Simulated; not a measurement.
**TiSi2 (Zhiqinite, Fddd): modes against uniaxial strain along c**

Aim: how do the optical modes of TiSi2 (Zhiqinite, Fddd) shift and split under this strain?

Program: an electronic-structure code. Level of theory: DFT PBEsol, scalar-relativistic, plane waves, PAW; PAW set soft_1. Results are calculated unless marked as measured.

The database entry behind the starting cell is an old determination (1939), so it need not match the best structure at ambient conditions.

## (1) Set-up

Symmetry: Fddd, No. 70, orthorhombic system. Conventional cell: a = 4.773 Å, b = 8.236 Å, c = 8.523 Å, α = 90.00°, β = 90.00°, γ = 90.00°. Nearest to Si lie 5 Ti at 2.54 to 2.75 Å and 5 Si at 2.54 to 2.75 Å. Ti has 10 Si at 2.54 to 2.75 Å nearest. Farther neighbours are not listed.

## (2) Bringing the structure to rest

The cell and atoms are relaxed, since residual forces and stress would shift the frequencies.

The input, input.yaml:

```yaml
crystal:
  lattice:
    - [0.0, 4.118, 4.2615]
    - [2.3865, 0.0, 4.2615]
    - [2.3865, 4.118, 0.0]
  atoms:
    - { symbol: Si, position: [0.083, 0.417, 0.083] }
    - { symbol: Si, position: [0.417, 0.083, 0.417] }
    - { symbol: Si, position: [0.167, 0.833, 0.167] }
    - { symbol: Si, position: [0.833, 0.167, 0.833] }
    - { symbol: Ti, position: [0.75, 0.75, 0.75] }
    - { symbol: Ti, position: [0.5, 0.5, 0.5] }
kpoints:
  mp_grid: { grid: [10, 10, 10] }
hamiltonian:
  xc: pbesol
  pseudopotentials: { kind: paw, paw: { folder: soft_1 }, xc_functional: pbe }
scf:
  occupations: { method: gaussian, width: 0.1 }
output:
  forces: true
  stress: true
  eigenvalues: true
  write_density: true
  write_potential: true
  elf: true
  volumetric_format: npy
relax:
  adjacent_minimum: "off"
  f_tol: 0.005
  max_steps: 80
  cell: { stress_tol: 0.05 }
```

The run is started by

```sh
$ dft run input.yaml --threads 4 --pin off --max-ram 16384MiB --backend cpu --events-out ev --progress --plain --runs-dir out
```

Numbers of over 12 decimals in the logs are rounded to 6 here.

The log of the run:

```text
Engine: dft, aarch64-unknown-linux-gnu
Pseudopotentials: kind: paw
Pseudopotential: Si, paw, valence charge 4, recommended cutoff 420 eV (normal), soft_1/Si.paw
Pseudopotential: Ti, paw, valence charge 12, recommended cutoff 420 eV (normal), soft_1/Ti.paw
Functional definition: PBEsol
  exchange = pbesol_x
  correlation = pbesol_c
Crystal: 6 atoms, lattice volume = 83.761 Å³
Basis set: ecut = 420 eV, 1617 PW (Γ), exchange–correlation on 80×72×64 points (8 copies of the dense FFT grid, shifted against one another)
Bands: 26, of which v1, the nominal top of the filled ones, is band 20 counted from 1 (19 counted from 0)
Symmetry: 8 space group operations
Space group: Fddd (ITA 70), of the structure as read, at distance tolerance 4.4e-5 Å
k-points: 171 of 1000
Non-local potential: Si, projectors of the file, l = 0: 2, l = 1: 2, l = 2: 1
Non-local potential: Ti, projectors of the file, l = 0: 3, l = 1: 2, l = 2: 3, l = 3: 1
PAW form: soft (Blöchl's): semilocal exchange-correlation on the pseudo side does not see the compensation charge
PAW frozen core: Si, regenerated for the run's functional, and the local potential with it (the file was generated under x = pbe(κ = 0.804, μ = 0.219515), c = pbe(β = 0.066725))
PAW frozen core: Ti, regenerated for the run's functional, and the local potential with it (the file was generated under x = pbe(κ = 0.804, μ = 0.219515), c = pbe(β = 0.066725))
PAW one-centre angular grid: Si, 110 points (default); XC on 64 Gauss nodes
PAW one-centre angular grid: Ti, 590 points (default); XC on 64 Gauss nodes
Initial density: superposition of atomic densities (chi_scale 0.1, normalization cell, long waves kept (reshape's long-wave potential 0.00 eV rms))
Initial wavefunctions: pseudopotential atomic-orbital guess
Functional: x = pbesol(κ = 0.804, μ = 0.123457), c = pbesol(β = 0.046)
SCF iter   1: F=—  HF=-7438.526638 eV  |F-HF|=—  |Δ(HF+E_count)|=         —  Δρ=3.84e-2  dr2=2.22e0  ethr=3.10e-3  ⟨swp⟩=6.2  Hψ=20832  notcnv=0
preconditioner: auto → Kerker (q_TF=auto, 2.412 Å⁻¹)  [metal: Δε(μ)=0.004 eV  Ē_g=6.308 eV  σ=0.100 eV  W_gap=0.02  n_scr=16 (ndim 8)  ℏωp=19.9 eV  f_vac=0.000  D(μ)=1.95/eV (n_scr^D=12)]
SCF iter   2: F=—  HF=-7438.067540 eV  |F-HF|=—  |Δ(HF+E_count)|=   4.59e-1  Δρ=2.38e-2  dr2=7.78e-1  ethr=3.10e-3  ⟨swp⟩=1.6  Hψ=5964  notcnv=0  defer=91
SCF iter   3: F=—  HF=-7437.793373 eV  |F-HF|=—  |Δ(HF+E_count)|=   2.74e-1  Δρ=2.52e-3  dr2=4.68e-3  ethr=1.95e-3  ⟨swp⟩=2.2  Hψ=7137  notcnv=0  defer=217
SCF iter   4: F=—  HF=-7437.792029 eV  |F-HF|=—  |Δ(HF+E_count)|=   1.34e-3  Δρ=7.90e-4  dr2=4.58e-4  ethr=1.17e-5  ⟨swp⟩=2.4  Hψ=7448  notcnv=0  defer=232
SCF iter   5: F=—  HF=-7437.791956 eV  |F-HF|=—  |Δ(HF+E_count)|=   7.22e-5  Δρ=1.51e-4  dr2=1.60e-5  ethr=1.15e-6  ⟨swp⟩=2.0  Hψ=5171  notcnv=0  defer=232
SCF iter   6: F=—  HF=-7437.791960 eV  |F-HF|=—  |Δ(HF+E_count)|=   3.96e-6  Δρ=2.43e-5  dr2=3.88e-7  ethr=4.01e-8  ⟨swp⟩=2.6  Hψ=6384  notcnv=0  defer=232
SCF iter   7: F=-7437.791960 eV  HF=-7437.791960 eV  |F-HF|=9.42e-9  |Δ(HF+E_count)|=   8.94e-8  Δρ=4.75e-6  dr2=1.70e-8  ethr=2.50e-10  ⟨swp⟩=13.0  Hψ=28615  notcnv=0
SCF 1 converged in 7 iterations: F = -7437.791960 eV  dr2 = 1.70e-8
  greatest PAW one-centre occupation: 0.998 electrons in one spin orbital (limit 2), on the Ti atom at site 5 (counted from 0), in its partial waves of l = 0
relax step   1: F+E_penalty+E_count = -7437.79196032 eV  Δ(F+E_penalty+E_count) = +0.000e0 eV  max|allowed force component| = 1.718e-1 eV/Å  Δτ_max = 0.0000 Å  P = -1.776 GPa  Ω = 83.761 Å³  (7 SCF iters, dr2 threshold 1.00e-7 eV, accepted)
Crystal: 6 atoms, lattice volume = 82.619 Å³
Basis set: ecut = 420 eV, 1609 PW (Γ), exchange–correlation on 80×72×64 points (8 copies of the dense FFT grid, shifted against one another)
Initial density: handed on by an earlier stage of this run
Initial wavefunctions: those handed on with the density
iter 1 solved again at ethr=7.65e-7 eV; its pass at ethr=3.10e-3 eV (dr2=3.06e-4 eV) is discarded
SCF iter   1: F=—  HF=-7437.804534 eV  |F-HF|=—  |Δ(HF+E_count)|=         —  Δρ=7.00e-4  dr2=3.30e-4  ethr=7.65e-7  ⟨swp⟩=1.9  Hψ=24361  notcnv=0
preconditioner: auto → Kerker (q_TF=auto, 2.418 Å⁻¹)  [metal: Δε(μ)=0.018 eV  Ē_g=6.468 eV  σ=0.100 eV  W_gap=0.10  n_scr=16 (ndim 8)  ℏωp=20.0 eV  f_vac=0.000  D(μ)=2.10/eV (n_scr^D=16)]
SCF iter   2: F=—  HF=-7437.804460 eV  |F-HF|=—  |Δ(HF+E_count)|=   7.37e-5  Δρ=4.10e-4  dr2=1.20e-4  ethr=7.65e-7  ⟨swp⟩=1.1  Hψ=4506  notcnv=0
SCF iter   3: F=—  HF=-7437.804424 eV  |F-HF|=—  |Δ(HF+E_count)|=   3.60e-5  Δρ=7.78e-5  dr2=4.47e-6  ethr=3.01e-7  ⟨swp⟩=2.5  Hψ=6515  notcnv=0
iter 4 did not close the SCF: its close was put off for the readings that it lacked (scf_convergence_deferred on its scf_iter line)
SCF iter   4: F=-7437.804422 eV  HF=-7437.804422 eV  |F-HF|=3.68e-8  |Δ(HF+E_count)|=   1.41e-6  Δρ=1.54e-5  dr2=1.71e-7  ethr=1.12e-8  ⟨swp⟩=3.0  Hψ=7893  notcnv=0
iter 5 did not close the SCF: its close was put off for the readings that it lacked (scf_convergence_deferred on its scf_iter line)
SCF iter   5: F=-7437.804422 eV  HF=-7437.804422 eV  |F-HF|=8.79e-9  |Δ(HF+E_count)|=   6.71e-9  Δρ=3.76e-6  dr2=1.21e-8  ethr=4.28e-10  ⟨swp⟩=2.0  Hψ=6472  notcnv=0
SCF iter   6: F=-7437.804422 eV  HF=-7437.804422 eV  |F-HF|=1.06e-10  |Δ(HF+E_count)|=   2.17e-9  Δρ=5.38e-7  dr2=2.30e-10  ethr=3.03e-11  ⟨swp⟩=4.9  Hψ=22810  notcnv=0
SCF 2 converged in 6 iterations: F = -7437.804422 eV  dr2 = 2.30e-10
relax step   2: F+E_penalty+E_count = -7437.80442246 eV  Δ(F+E_penalty+E_count) = -1.246e-2 eV  max|allowed force component| = 8.672e-2 eV/Å  Δτ_max = 0.0131 Å  P = +0.179 GPa  Ω = 82.619 Å³  energy of the carried Pulay correction = +1.621e-4 eV  (6 SCF iters, dr2 threshold 6.00e-7 eV, accepted)
Crystal: 6 atoms, lattice volume = 82.590 Å³
Basis set: ecut = 420 eV, 1601 PW (Γ), exchange–correlation on 80×72×64 points (8 copies of the dense FFT grid, shifted against one another)
iter 1 solved again at ethr=2.02e-6 eV; its pass at ethr=3.10e-3 eV (dr2=8.08e-4 eV) is discarded
SCF iter   1: F=—  HF=-7437.807230 eV  |F-HF|=—  |Δ(HF+E_count)|=         —  Δρ=7.95e-4  dr2=8.94e-4  ethr=2.02e-6  ⟨swp⟩=2.7  Hψ=22521  notcnv=0
preconditioner: auto → Kerker (q_TF=auto, 2.418 Å⁻¹)  [metal: Δε(μ)=0.007 eV  Ē_g=6.472 eV  σ=0.100 eV  W_gap=0.04  n_scr=16 (ndim 8)  ℏωp=20.0 eV  f_vac=0.000  D(μ)=2.11/eV (n_scr^D=16)]
SCF iter   2: F=—  HF=-7437.807051 eV  |F-HF|=—  |Δ(HF+E_count)|=   1.78e-4  Δρ=4.21e-4  dr2=2.55e-4  ethr=2.02e-6  ⟨swp⟩=1.1  Hψ=4461  notcnv=0
[...]
iter 5 did not close the SCF: its close was put off for the readings that it lacked (scf_convergence_deferred on its scf_iter line)
SCF iter   5: F=-7437.806962 eV  HF=-7437.806962 eV  |F-HF|=4.00e-9  |Δ(HF+E_count)|=   4.01e-8  Δρ=4.97e-6  dr2=1.30e-8  ethr=6.70e-10  ⟨swp⟩=2.3  Hψ=6892  notcnv=0
SCF iter   6: F=-7437.806962 eV  HF=-7437.806962 eV  |F-HF|=2.85e-10  |Δ(HF+E_count)|=   2.35e-9  Δρ=6.10e-7  dr2=4.05e-10  ethr=3.25e-11  ⟨swp⟩=4.4  Hψ=22192  notcnv=0
the search or the solves at the SCF's close seem to have found levels that the self-consistency loop had missed (the run counts 1). By its estimate they hold under 1e-12 electrons; where the run keeps them, the occupations were computed again with them
SCF 3 converged in 6 iterations: F = -7437.806962 eV  dr2 = 4.05e-10
relax step   3: F+E_penalty+E_count = -7437.80696172 eV  Δ(F+E_penalty+E_count) = -2.539e-3 eV  max|allowed force component| = 3.898e-2 eV/Å  Δτ_max = 0.0070 Å  P = +0.295 GPa  Ω = 82.590 Å³  energy of the carried Pulay correction = +1.663e-4 eV  (6 SCF iters, dr2 threshold 6.00e-7 eV, accepted)
[...]
relax step   4: F+E_penalty+E_count = -7437.80754205 eV  Δ(F+E_penalty+E_count) = -5.803e-4 eV  max|allowed force component| = 4.979e-3 eV/Å  Δτ_max = 0.0051 Å  P = +0.077 GPa  Ω = 82.713 Å³  energy of the carried Pulay correction = +1.487e-4 eV  (6 SCF iters, dr2 threshold 4.78e-7 eV, accepted)
[...]
relax step   5: F+E_penalty+E_count = -7437.80756383 eV  Δ(F+E_penalty+E_count) = -2.178e-5 eV  max|allowed force component| = 3.050e-4 eV/Å  Δτ_max = 0.0009 Å  P = -0.009 GPa  Ω = 82.746 Å³  energy of the carried Pulay correction = +1.439e-4 eV  (6 SCF iters, dr2 threshold 1.03e-7 eV, accepted)
[...]
relax step   6: F+E_penalty+E_count = -7437.80757160 eV  Δ(F+E_penalty+E_count) = -7.765e-6 eV  max|allowed force component| = 4.196e-5 eV/Å  Δτ_max = 0.0000 Å  P = +0.001 GPa  Ω = 82.746 Å³  energy of the carried Pulay correction = +1.439e-4 eV  (6 SCF iters, accepted)
Initial wavefunctions: pseudopotential atomic-orbital guess (no wavefunctions were taken with the density)
iter 1 solved again at ethr=2.15e-7 eV; its pass at ethr=3.10e-3 eV (dr2=8.60e-5 eV) is discarded
SCF iter   1: F=—  HF=-7437.807422 eV  |F-HF|=—  |Δ(HF+E_count)|=         —  Δρ=8.59e-6  dr2=7.24e-9  ethr=2.15e-7  ⟨swp⟩=3.0  Hψ=32726  notcnv=0
eigensolver tolerance schedule: the retry pair's looser diagonalisation over-reported the residual by 11886.77 of it (diagonalisation noise at 4.71 of the residual, at the tolerance the schedule requests for it); recorded, not acted on — ethr = c·dr2/N_el stays at c = 1.0e-1
SCF iter   2: F=—  HF=-7437.807420 eV  |F-HF|=—  |Δ(HF+E_count)|=   2.63e-6  Δρ=5.06e-6  dr2=6.50e-9  ethr=1.81e-11  ⟨swp⟩=2.3  Hψ=8011  notcnv=0
SCF iter   3: F=—  HF=-7437.807420 eV  |F-HF|=—  |Δ(HF+E_count)|=   3.02e-9  Δρ=7.38e-7  dr2=3.76e-10  ethr=1.63e-11  ⟨swp⟩=2.0  Hψ=5399  notcnv=0
iter 4 did not close the SCF: its close was put off for the readings that it lacked (scf_convergence_deferred on its scf_iter line)
SCF iter   4: F=-7437.807420 eV  HF=-7437.807420 eV  |F-HF|=2.73e-11  |Δ(HF+E_count)|=  3.27e-11  Δρ=2.06e-7  dr2=5.46e-11  ethr=1.00e-12  ⟨swp⟩=2.9  Hψ=7727  notcnv=0
iter 5 did not close the SCF: its close was put off for the readings that it lacked (scf_convergence_deferred on its scf_iter line)
SCF iter   5: F=-7437.807420 eV  HF=-7437.807420 eV  |F-HF|=2.73e-12  |Δ(HF+E_count)|=  2.73e-12  Δρ=2.57e-8  dr2=5.03e-13  ethr=1.00e-12  ⟨swp⟩=1.0  Hψ=4446  notcnv=0
iter 6 did not close the SCF: its close was put off for the readings that it lacked (scf_convergence_deferred on its scf_iter line)
SCF iter   6: F=-7437.807420 eV  HF=-7437.807420 eV  |F-HF|=1.82e-12  |Δ(HF+E_count)|=  9.09e-13  Δρ=3.91e-9  dr2=1.44e-14  ethr=1.00e-12  ⟨swp⟩=1.0  Hψ=4446  notcnv=0
iter 7 did not close the SCF: its close was put off for the readings that it lacked (scf_convergence_deferred on its scf_iter line)
SCF iter   7: F=-7437.807420 eV  HF=-7437.807420 eV  |F-HF|=0.00e0  |Δ(HF+E_count)|=  1.82e-12  Δρ=1.12e-9  dr2=1.31e-15  ethr=1.00e-12  ⟨swp⟩=1.0  Hψ=4446  notcnv=0
SCF iter   8: F=-7437.807420 eV  HF=-7437.807420 eV  |F-HF|=9.09e-13  |Δ(HF+E_count)|=  9.09e-13  Δρ=3.34e-10  dr2=1.20e-16  ethr=1.00e-12  ⟨swp⟩=2.0  Hψ=11304  notcnv=0
SCF 7 converged in 8 iterations: F = -7437.807420 eV  dr2 = 1.20e-16
relax step   7: F+E_penalty+E_count = -7437.80741967 eV  Δ(F+E_penalty+E_count) = +1.519e-4 eV  max|allowed force component| = 3.560e-5 eV/Å  Δτ_max = 0.0000 Å  P = +0.004 GPa  Ω = 82.746 Å³  stress off target by 4.62e-3 GPa  SCF on the basis re-selected at this cell (its energy is not comparable with the rows above)  (8 SCF iters)
basis re-selected at this cell: Δ(F+E_penalty+E_count) = +1.519e-4 eV, ΔP = +0.003 GPa vs the last step (what re-selecting the basis moved, of the pressure what is left beyond the Pulay correction that the steps carried, after the strain that the cell walked since its last selection, with what the two solves' SCF thresholds leave and, on support functions, any second-order correction that the steps lacked; it is no m [...]
SCF converged after 8 iterations
Free energy (F): -7437.807420 eV
Harris-Foulkes:  -7437.807420 eV  (|F-HF|=9.09e-13)
Internal energy: -7437.796686 eV  (E = F + TS)
E sigma→0 (E₀):  -7437.802053 eV
Entropy (-TS):   -0.010734 eV (-1.789 meV/atom)
Fermi energy:    12.700272 eV
--- Per-component energies (eV) ---
  E_band       = -208.043089
  E_kinetic    = 736.965476
  E_local      = -2121.453517  (includes V_loc(G=0)·N_el)
  E_nonlocal   = 214.546889
  E_hartree    = 903.553997
  E_xc         = -462.524341
  E_vxc        = -492.223412  (∫ρ·V_xc dr)
  E_paw        = -4025.197843  (= ΣΔE_a)
  E_vpaw       = -352.986510  (= ΣTr[D̂ρ^β])
  E_aug_tail   = -0.000009  (compensation charges beyond the density's cutoff)
  E_ewald      = -2684.092349
  E_core_change = 0.405012  (= ΣΔE_core)
  E_smearing   = -0.010734  (= −TS)
  E_closure    = 0.000000  (closes the sum)
  Σ components = -7437.807420   (vs F -7437.807420, Δ=0.00e0)
--- Forces (eV/Å), atoms counted from 1 ---
  atom   1  Si    -0.00000000    -0.00003560     0.00000000
  atom   2  Si     0.00000000     0.00003560     0.00000000
  atom   3  Si    -0.00000000     0.00003560     0.00000000
  atom   4  Si     0.00000000    -0.00003560    -0.00000000
  atom   5  Ti     0.00000000     0.00000000     0.00000000
  atom   6  Ti     0.00000000     0.00000000     0.00000000
  max |Σ_I F_I| component: 2.78e-17 eV/Å
--- Stress (GPa, compression-positive) ---
        0.002997       0.000000       0.000000
        0.000000       0.003346       0.000000
        0.000000       0.000000       0.004616
  P = ⅓ Tr σ = 0.0037 GPa (0.037 kbar)
--- Band table (eV; the first three rows and the last of 171) ---
  k-point 0: bands = [... 16 lower, 10.4048, 10.6812, 10.9372, 11.3145, 11.7580, 14.7985, 15.8940, 16.1525, ... 2 higher]
  k-point 1: bands = [... 16 lower, 10.3456, 10.6328, 11.3117, 11.3495, 11.7370, 14.6925, 15.8473, 15.9144, ... 2 higher]
  k-point 2: bands = [... 16 lower, 10.7685, 10.8992, 11.5135, 11.5540, 11.9944, 14.3872, 15.5460, 15.6306, ... 2 higher]
  k-point 170: bands = [... 16 lower, 11.1390, 11.1390, 11.6932, 11.6932, 13.4690, 13.4690, 16.0040, 16.0040, ... 2 higher]
--- Relaxed structure (6 steps of the walk, 6 accepted, 1 SCFs on fresh bases) ---
  F+E_penalty+E_count = -7437.80741967 eV   max|allowed force component| = 3.560e-5 eV/Å   (the final SCF, on the basis selected at the relaxed cell)
  cell:  # Å, volume = 82.7465 Å³
    - [0.0, 4.090985, 4.247782]
    - [2.380835, 0.0, 4.247782]
    - [2.380835, 4.090985, 0.0]
  atoms:
    - { symbol: Si, position: [0.086166, 0.413834, 0.086166] }
    - { symbol: Si, position: [0.413834, 0.086166, 0.413834] }
    - { symbol: Si, position: [0.163834, 0.836166, 0.163834] }
    - { symbol: Si, position: [0.836166, 0.163834, 0.836166] }
    - { symbol: Ti, position: [0.750000, 0.750000, 0.750000] }
    - { symbol: Ti, position: [0.5, 0.5, 0.5] }
```

Elapsed: 43 s, on 4 threads of Arm Neoverse V1, shared host; peak memory 0.63 GiB; 2.8 min of CPU time.

Step by step:

```csv
step,energy less that of the first step (eV),largest force component (eV/Å),pressure (GPa),volume (Å³)
1,0.0000,0.1718,-1.78,83.76
2,-0.0125,0.0867,0.18,82.62
3,-0.0150,0.0390,0.30,82.59
4,-0.0156,0.0050,0.08,82.71
5,-0.0156,0.0003,-0.01,82.75
6,-0.0156,0.0000,0.00,82.75
7*,-0.0155,0.0000,0.00,82.75
```

Relaxation steps marked * repeat the geometry before them on a plane-wave basis chosen anew for their cell, so energy and pressure can jump there.

The run keeps the 8 symmetry operations that it works with, so distortions that break them were not tested.

```csv
"conventional cell, symmetrised",before,after,change
a (Å),4.773,4.762,-0.2 %
b (Å),8.236,8.182,-0.7 %
c (Å),8.523,8.496,-0.3 %
volume (Å³/atom),13.96,13.79,-1.2 %
```

The atoms that moved most (Å, as changes of fractional coordinates times the final cell):

```csv
atom,dx,dy,dz,length
Si4,0.000,0.026,0.000,0.026
Si3,0.000,-0.026,0.000,0.026
Si2,0.000,-0.026,0.000,0.026
Si1,0.000,0.026,0.000,0.026
```

Numbers from this step:

| Item | Value |
| --- | --- |
| pressure | 0.003653 GPa |
| volume per atom | 13.79 Å³ |
| gap on the k-mesh | 0 eV |

ELF in the bc plane of the conventional cell at fractional x = 0.250, with atoms of Si and Ti within 0.2 Å of it. It is the smooth field of the valence electrons, not physical close to the nuclei.

Ten even steps from '_' (0.16) to '@' (0.71), each cell a mean:
```
__::**%%%%####%%%%++::__..==****==--==****==..
::--++##**++++**##++::::--**##++..__::++##**--
++====--..____..--====++%%@@@@**..__::**@@@@##
@@**--__..====..__--**@@@@%%%%##--..==##%%%%@@
@@%%..__##@@@@##..::%%@@**====****==****==++**
@@%%..::@@%%@@%%::..%%@@++++==++##**##++==++++
@@%%....##@@@@##__::%%@@**====****++**++====**
@@**::__::====..__--##@@@@%%%%##==::==##%%%%@@
++====--..____..--==++**%%@@@@**..__::**@@@@%%
::--++##**++++**##++--::--**##++..__::++##**--
__::**%%%%####%%%%++::__..==****==--==****==..
__::++##**++++**##++::____--##%%######%%##--__
..--****==::::==****--....==##%%######%%##==..
==##%%##--____--##%%**==--==++++--::--++++==--
%%@@@@%%==....++%%@@@@%%**==::____..____::==**
@@##******--==******##@@@@++__..##%%**::__++@@
##======********======##@@++__++@@@@@@++__++@@
##======********======##@@++__++@@%%@@++__++@@
@@##******====******##@@@@++__::##%%##..__++@@
%%@@@@%%++....++%%@@@@%%**==::____..____::++##
==##%%##--____--##%%##==--==++==::::--==++==--
..--****==::::==****--....==##%%######%%##==..
__::++##**++++**##++..____--##%%######%%##--__
```
Columns run along b (8.2 Å), rows up along c (8.5 Å), edges of the conventional cell, whose origin can differ from the input's. Atoms in or near the plane, at fractional coordinates: Si at (0.09, 0.25), Si at (0.59, 0.75), Si at (0.41, 0.25), Si at (0.91, 0.75), Ti at (0.75, 0.25), Ti at (0.25, 0.75).

Electrostatic potential energy in the bc plane of the conventional cell at fractional x = 0.250, with atoms of Si and Ti within 0.2 Å of it. With pseudopotentials it is smooth inside the atoms' cores, unlike the true potential.

Ten even steps from '0' (-25 eV) to '9' (14 eV), each cell a mean:
```
99999999999999999999999
99999999999999999999999
99998888999988899999888
89985235899853479997435
69961001699512138983121
48840000588417317971471
69961001699502138972120
89985225899853479997435
99998888999988899999888
99999999999999999999999
99999999999999999999999
89999999999899999999998
99999999999999999999999
99999999999999999999999
87679999767899986568999
41137997211589851015898
13504884152179720002797
13504884153179720002797
41127997211589851015898
86679999767899986568999
99999999999999999999999
99999999999999999999999
89999999999899999999999
```
Columns run along b (8.2 Å; values clipped at the 3rd and 97th percentile), rows up along c (8.5 Å), edges of the conventional cell, whose origin can differ from the input's. Atoms in or near the plane, at fractional coordinates: Si at (0.09, 0.25), Si at (0.59, 0.75), Si at (0.41, 0.25), Si at (0.91, 0.75), Ti at (0.75, 0.25), Ti at (0.25, 0.75).

Valence density in the bc plane of the conventional cell at fractional x = 0.250, with atoms of Si and Ti within 0.2 Å of it. It is the smooth field of the valence electrons, not physical close to the nuclei.

Ten steps, logarithmic in the rise over the least value, from '0' (0 e/Å³) to '9' (10 e/Å³), each cell a mean:
```
11111111111111111111111
11111111111111110001111
10011221100122210001222
21013553101222221012222
21137986311221121112112
21148998411210022121001
21137997311221121112112
21014553101222221012222
10011221100122210001222
11111111111111110001111
11111111111111111111111
11111111111111111111111
11111001111111111111111
11211001121110111111101
22221001222210013331001
22222112222211136763111
21012112101221269995212
20012112100221269996212
22222112222211147863112
22221001222210013331001
11211001121110111111101
11111001111111111111111
11111111111111111111111
```
Columns run along b (8.2 Å), rows up along c (8.5 Å), edges of the conventional cell, whose origin can differ from the input's. Atoms in or near the plane, at fractional coordinates: Si at (0.09, 0.25), Si at (0.59, 0.75), Si at (0.41, 0.25), Si at (0.91, 0.75), Ti at (0.75, 0.25), Ti at (0.25, 0.75).

In this step the volume went from 13.96 to 13.79 Å³/atom.

[end of part 1 of 3]

[Logs are printed without paths, hosts, clocks, repeated set-up lines and the standing remarks that a program may print on its own settings, such as how far it seeks lower states.]

[Hosts, paths, dates, database ids (printed as entryN), source tags and the programs' standing remarks are cut or masked in the printed files.]
